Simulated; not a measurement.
# Quasiparticle gap of MgI2/MgI2 (1T bilayer), part 2 of 2

Aim: the quasiparticle gap of MgI2/MgI2 (1T bilayer), starting from PBE.

PBE, then G0W0 on it, plane waves, PAW. Known limits of the many-body steps: not at the basis limit; coarse mesh for a sheet; no spin-orbit coupling.

So far. Step 3 (The PBE band structure): The gap is indirect, with the least direct gap 0.43 eV higher.

**4. One-shot GW**

Now the one-shot GW correction: screening in the RPA, then the self-energy of the levels asked for.

This step: G0W0 on PBE, plane waves, PAW.

The input, input.yaml:

```yaml
crystal:
  lattice:
    - [4.1273425794, 0.0, 0.0]
    - [-2.0636712897, 3.5743835239, 0.0]
    - [0.0, 0.0, 44.9]
  atoms:
    - { symbol: Mg, position: [0.0, 0.0, 0.4164287295] }
    - { symbol: I, position: [0.3333333333, 0.6666666667, 0.4538628034] }
    - { symbol: I, position: [0.6666666667, 0.3333333333, 0.3789632776] }
    - { symbol: Mg, position: [0.0, 0.0, 0.5835712705] }
    - { symbol: I, position: [0.6666666667, 0.3333333333, 0.6210367224] }
    - { symbol: I, position: [0.3333333333, 0.6666666667, 0.5461371966] }
  periodic: [true, true, false]
kpoints:
  mp_grid: { grid: [3, 3, 1] }
hamiltonian:
  xc: pbe
scf:
  occupations: { method: fixed }
  convergence: { dr2_threshold: 1.0e-10 }
gw:
  n_empty_bands: 976
  ecut_chi: 75.0
  qp_bands: [v2, c2]
  qp_kpoints: band_edges
  screening: { model: contour_deformation }
```

On the command line:

```console
dft run input.yaml --threads 4 --pin off --max-ram 17510MiB --backend cpu --events-out ev --progress --plain --runs-dir out
```

Numbers of over 12 decimals in the logs are rounded to 6 here.

Output:

```text
[...]
Crystal: 6 atoms, lattice volume = 662.396 Å³
Basis set: ecut = 420 eV, 12787 PW (Γ)
Bands: 53, of which v1, the nominal top of the filled ones, is band 44 counted from 1 (43 counted from 0)
Symmetry: 12 space group operations
[...]
k-points: 3 of 9 (time reversal used)
[...]
SCF iter   1: F=—  HF=-33905.295247 eV  |F-HF|=—  |Δ(HF+E_count)|=         —  Δρ=5.16e-4  dr2=3.76e-3  ethr=1.77e-3  ⟨swp⟩=8.3  Hψ=744  notcnv=0  defer=21
[...]
SCF iter  10: F=-33905.293042 eV  HF=-33905.293042 eV  |F-HF|=4.37e-11  |Δ(HF+E_count)|=  7.20e-10  Δρ=4.39e-8  dr2=1.12e-11  ethr=1.00e-12  ⟨swp⟩=37.3  Hψ=1202  notcnv=0
SCF 1 converged in 10 iterations: F = -33905.293042 eV  dr2 = 1.12e-11
[...]
G₀W₀ screening: q 1/3
[... further progress lines ...]
[...]
SCF converged after 10 iterations
Free energy (F): -33905.293042 eV
[...]
Internal energy: -33905.293042 eV  (E = F + TS)
E sigma→0 (E₀):  -33905.293042 eV
Fermi energy:    -6.294357 eV
[...]
--- Band table (eV) ---
  k-point 0: bands = [... 40 lower, -6.3279, -6.3279, -6.2944, -6.2944, -2.3567, -1.9685 (-1.9685°), -1.4101 (-1.4101°), -1.3215 (-1.3215°), ... 5 higher]
  k-point 1: bands = [... 40 lower, -7.1270, -6.7380, -6.6845, -6.6416, -2.3107, -2.1706, -1.0051, -0.6616 (-0.6616°), ... 5 higher]
  k-point 2: bands = [... 40 lower, -7.4083, -7.1643, -7.1125, -6.8762, -2.0515, -1.7869, -0.2922, -0.1381, ... 5 higher]
  ° read free of the cell's end (the report's vacuum.weakly_bound_levels)
--- G₀W₀: contour deformation, 6 samples at zero and on the imaginary axis and 1 off it, 9 q-points, 976 empty bands' worth ---
  eigenvalues of the whole cell's RPA ε∞ on this k-mesh (on a slab, of 1 + 4πα/V) = 1.2233, 2.2766, 2.2766; static W/v taken at q = 0 is 0.516623
  bands read: the sum over 1020 bands ends inside a degenerate multiplet in 1 slot, whose members it reads at an even weight; the widest, k=0: bands 1020 to 1021 (counted from 1) at 1/2 each
  gw.qp_kpoints: band_edges: 3 of 3 stored k-points solved, in 1 pass; an edge of the gap read off the rows below is read off those points alone
    ik  band        ε_KS         Σx   Σc(E_QP)       V_xc       Z   E_QP_lin       E_QP  E_QP is
     0    43     -6.2944   -17.9488     1.7507   -15.0760  0.7867    -7.4364    -7.4164  root
     0    44     -6.2944   -17.9488     1.7507   -15.0760  0.7867    -7.4364    -7.4164  root
     0    45     -2.3567    -6.5158    -3.3412   -10.5067  0.8197    -1.7016    -1.7070  root
     0    46     -1.9685    -6.7251    -3.4404   -10.9442  0.8147    -1.1813    -1.1898  root
     1    43     -6.6845   -17.5542     1.8165   -14.5790  0.7837    -7.8658    -7.8431  root
     1    44     -6.6416   -17.6037     1.8030   -14.6555  0.7843    -7.8086    -7.7867  root
     1    45     -2.3107    -6.2779    -3.4316   -10.4130  0.8074    -1.6005    -1.6071  root
     1    46     -2.1706    -6.3845    -3.5017   -10.6313  0.8051    -1.4178    -1.4255  root
     2    43     -7.1125   -17.0109     1.8322   -13.9895  0.7817    -8.3267    -8.3016  root
     2    44     -6.8762   -17.1687     1.7578   -14.3125  0.7851    -7.9941    -7.9745  root
     2    45     -2.0515    -6.6012    -3.3508   -10.6491  0.8072    -1.3478    -1.3543  root
     2    46     -1.7869    -7.1485    -3.4558   -11.3956  0.8025    -0.9866    -0.9955  root
```

Run time: 13 min. Hardware: 4 threads of Arm Neoverse V1, shared host; peak memory 13 GiB.

Numbers from this step:

| Item | Value |
| --- | --- |
| bands summed | 1020 |
| plane waves in the screening matrix | 933 |
| q-points in the mesh | 9 |
| G0W0 gap on the mesh | 5.709 eV |
| k of the valence top | 0, 0, 0 |
| k of the conduction bottom | 0, 0, 0 |
| starting gap on the mesh | 3.938 eV |
| Z at the valence top | 0.7867 |
| Z at the conduction bottom | 0.8197 |
| least direct G0W0 gap on the computed points | 5.709 eV |

The gap on the mesh goes from 3.94 eV to 5.71 eV, a correction of +1.77 eV. Between the two edge states, bare exchange in place of the xc potential would open the gap by 6.86 eV, and correlation takes back 5.09 eV. The start differs from the 3.52 eV found before because this mesh misses an edge.

Limits: finite bands, cutoff and mesh; coarse mesh for a sheet; no spin-orbit coupling. v1 is the top filled band, c1 the lowest empty one. Levels before and after the correction, in eV, zero at the valence-band top of each column:

```csv
,conduction bottom,valence top
Kohn-Sham,3.94,0.00
G0W0,5.71,0.00
```

```
             level  occupation  energy (eV)
Kohn-Sham  Γ v2-v1           2        0.000
Kohn-Sham     Γ c1           0        3.938
Kohn-Sham     Γ c2           0        4.326
     G0W0  Γ v2-v1           2        0.000
     G0W0     Γ c1           0        5.709
     G0W0     Γ c2           0        6.227
```

The parts of the quasiparticle energy at the two band edges (eV; QP = start + Σx + Σc − Vxc):

| run | edge | start | Σx | Σc | Vxc | Z | QP |
| --- | --- | --- | --- | --- | --- | --- | --- |
| G0W0 | valence top | -6.29 | -17.95 | 1.75 | -15.08 | 0.79 | -7.42 |
| G0W0 | conduction bottom | -2.36 | -6.52 | -3.34 | -10.51 | 0.82 | -1.71 |

**5. Spin-orbit coupling**

Spin-orbit coupling can split or shift the edges; a non-collinear run measures by how much.

This step: DFT, PBE with spin-orbit coupling, plane waves, PAW.

input.yaml, the sections that differ from step 4:

```yaml
kpoints:
  mp_grid: { grid: [6, 6, 1] }
  band_path:
    path: [[0.0, 0.0, 0.0], [0.5, 0.0, 0.0], [0.3333333333, 0.3333333333, 0.0]]
    npoints: 1
scf:
  occupations: { method: fixed }
  n_extra_bands: 12
magnetization:
  noncollinear: true
  spin_orbit: true
output:
  eigenvalues: true
  forces: true
  stress: true
# crystal, hamiltonian: as in step 4
# gw: removed
```

Output:

```text
[...]
non-collinear run that drives no moment, with spin-orbit: no starting moment large enough to seed its density (crystal.atoms[].spin), no starting occupations that ask for one, no magnetisation constraint and no magnetic field, so the semilocal B_xc is pinned to zero
Crystal: 6 atoms, lattice volume = 662.396 Å³
Basis set: ecut = 420 eV, 12787 PW (Γ), exchange–correlation on 60×60×640 points (8 copies of the dense FFT grid, shifted against one another)
Bands: 100, of which v1, the nominal top of the filled ones, is band 88 counted from 1 (87 counted from 0)
Symmetry: 12 space group operations + 12 with time reversal
[...]
k-points: 7 of 36 (time reversal used)
Projection manifold: j_resolved (fully-relativistic pseudo-atomic orbitals)
[...]
SCF iter   1: F=—  HF=-33918.070361 eV  |F-HF|=—  |Δ(HF+E_count)|=         —  Δρ=9.27e-3  dr2=1.07e0  dr2_m=0.00e0 (ungated)  ethr=1.24e-3  |M|=0.00e0 ∫|m|=0.00e0 μB  |m|>n=0.0e0 m-floor=0.0e0 τ_xc=0.0e0  β_m=0.30  ⟨swp⟩=2.0  Hψ=3908  notcnv=0  defer=56
[...]
spin=Noncollinear: Resta preconditioning applied to the charge; magnetization (m_x, m_y, m_z) channels mix plain (no charge-response kernel on spin).
SCF iter   2: F=—  HF=-33917.867429 eV  |F-HF|=—  |Δ(HF+E_count)|=   2.03e-1  Δρ=6.29e-3  dr2=4.15e-1  dr2_m=0.00e0 (ungated)  ethr=1.21e-3  |M|=0.00e0 ∫|m|=0.00e0 μB  |m|>n=0.0e0 m-floor=0.0e0 τ_xc=0.0e0  β_m=0.55  ⟨swp⟩=3.1  Hψ=696  notcnv=0  defer=56
[...]
site 1: m = (+0.0000, +0.0000, +0.0000) μB, |m| = 0.0000 μB  (R = 1.20 Å)
  site 2: m = (+0.0000, +0.0000, +0.0000) μB, |m| = 0.0000 μB  (R = 1.20 Å)
  site 3: m = (+0.0000, +0.0000, +0.0000) μB, |m| = 0.0000 μB  (R = 1.20 Å)
  site 4: m = (+0.0000, +0.0000, +0.0000) μB, |m| = 0.0000 μB  (R = 1.20 Å)
  site 5: m = (+0.0000, +0.0000, +0.0000) μB, |m| = 0.0000 μB  (R = 1.20 Å)
Free energy (F): -33917.802820 eV
[...]
Internal energy: -33917.802820 eV  (E = F + TS)
E sigma→0 (E₀):  -33917.802820 eV
Fermi energy:    -5.960502 eV
[...]
--- Forces (eV/Å), atoms counted from 1 ---
  atom   1  Mg     0.00000000     0.00000000    -0.01786783
  atom   2  I     -0.00000000     0.00000000     0.02570235
  atom   3  I      0.00000000    -0.00000000    -0.10444887
  atom   4  Mg    -0.00000000     0.00000000     0.01786783
  atom   5  I      0.00000000    -0.00000000     0.10444887
  atom   6  I     -0.00000000     0.00000000    -0.02570235
  max |Σ_I F_I| component: 1.39e-17 eV/Å
--- 2D stress c σ (N/m, compression-positive) ---
        1.917321       0.000000       0.000000
       -0.000000       1.917321       0.000000
        0.000000       0.000000       0.000000
  P = ½ c Tr σ = 1.9173 N/m
--- Band table (eV; the first three rows and the last of 7) ---
  k-point 0: bands = [... 84 lower, -5.9962, -5.9962, -5.9605, -5.9605, -2.3631, -2.3631, -1.9749 (-1.9749°), -1.9749 (-1.9749°), ... 8 higher]
  k-point 1: bands = [... 84 lower, -6.2785, -6.2785, -6.2302, -6.2302, -1.6641 (-1.6640°), -1.6641 (-1.6640°), -1.4498 (-1.4498°), -1.4498 (-1.4498°), ... 8 higher]
  k-point 2: bands = [... 84 lower, -6.5247, -6.5247, -6.4194, -6.4194, -2.3129, -2.3129, -2.1738, -2.1738, ... 8 higher]
  k-point 6: bands = [... 84 lower, -7.0688, -7.0108, -6.9249, -6.7967, -2.0668, -2.0521, -1.8054, -1.7910, ... 8 higher]
  ° read free of the cell's end (the report's vacuum.weakly_bound_levels)
[key lines of the parts left out:]
SCF converged after 9 iterations
Magnetization: |M| = 0.0000 μB,  M = (+0.0000, +0.0000, +0.0000) μB
```

It took 89 s on 4 threads; peak memory 4.2 GiB; 5.9 min of CPU time.

This step gave:

* gap: 3.168 eV
* valence top at: Γ
* conduction bottom at: M
* least direct gap: 3.597 eV
* cell height: 44.90 Å
* thickness between outer atoms: 10.87 Å
* ionisation potential (top face): 5.960 eV
* electron affinity (top face): 2.792 eV

The gap stands −0.36 eV against PBE.

With spin-orbit coupling the PBE gap goes from 3.524 eV to 3.168 eV, a change of −0.356 eV, read at the same corners and edge points and on the mesh. Added to the G0W0 gap, 5.709 eV, it gives 5.354 eV.

**6. What came out**

```yaml
pbe_gap: 3.52 eV, indirect
g0w0_gap_on_the_mesh: 5.71 eV, from k = Γ to k = Γ
with_the_spin_orbit_change: 5.35 eV
gw_settings: 3×3×1 mesh, 976 empty bands, screening to 75 eV
known_limits: not at the basis limit; coarse mesh for a sheet
```

What this shows: The starting gap on the GW mesh lies 0.41 eV above that of the first step, which used other files or more points, so the gap over the zone is lower by roughly that much. G0W0 changes the gap by +1.77 eV, from 3.94 eV to 5.71 eV on the mesh: the valence edge shifts by −1.12 eV and the conduction edge by +0.65 eV on the run's own scale; in a sheet such absolute shifts are far from their band limit. Z is 0.79 and 0.82 at the edges, as usual for well-defined quasiparticles. The GW step took 13 min, about 37 times the 22 s of the PBE step. The run is at finite bands, cutoff and mesh; with a second rung (438 bands and 41 eV gave 5.51 eV, 1020 bands and 75 eV 5.71 eV), a line in one over the bands estimates the limit at 5.86 eV on this mesh. The mesh in the plane is coarse for a sheet; gap and any exciton binding can still move on denser ones.

[Paths, hosts, dates, memory and timing lines, banners, echoed tables and standing remarks are left out of the program output.]

[Logs are printed without paths, hosts, clocks, repeated set-up lines and the standing remarks that a program may print on its own settings, such as how far it seeks lower states.]

[Runs of the session that timed out or met a known fault of the program may be left out.]

[Cells called generated may have been cut or substituted from an entry of the Crystallography Open Database or the Materials Project.]

[Hosts, paths, dates, database ids (printed as entryN), source tags and the programs' standing remarks are cut or masked in the printed files.]
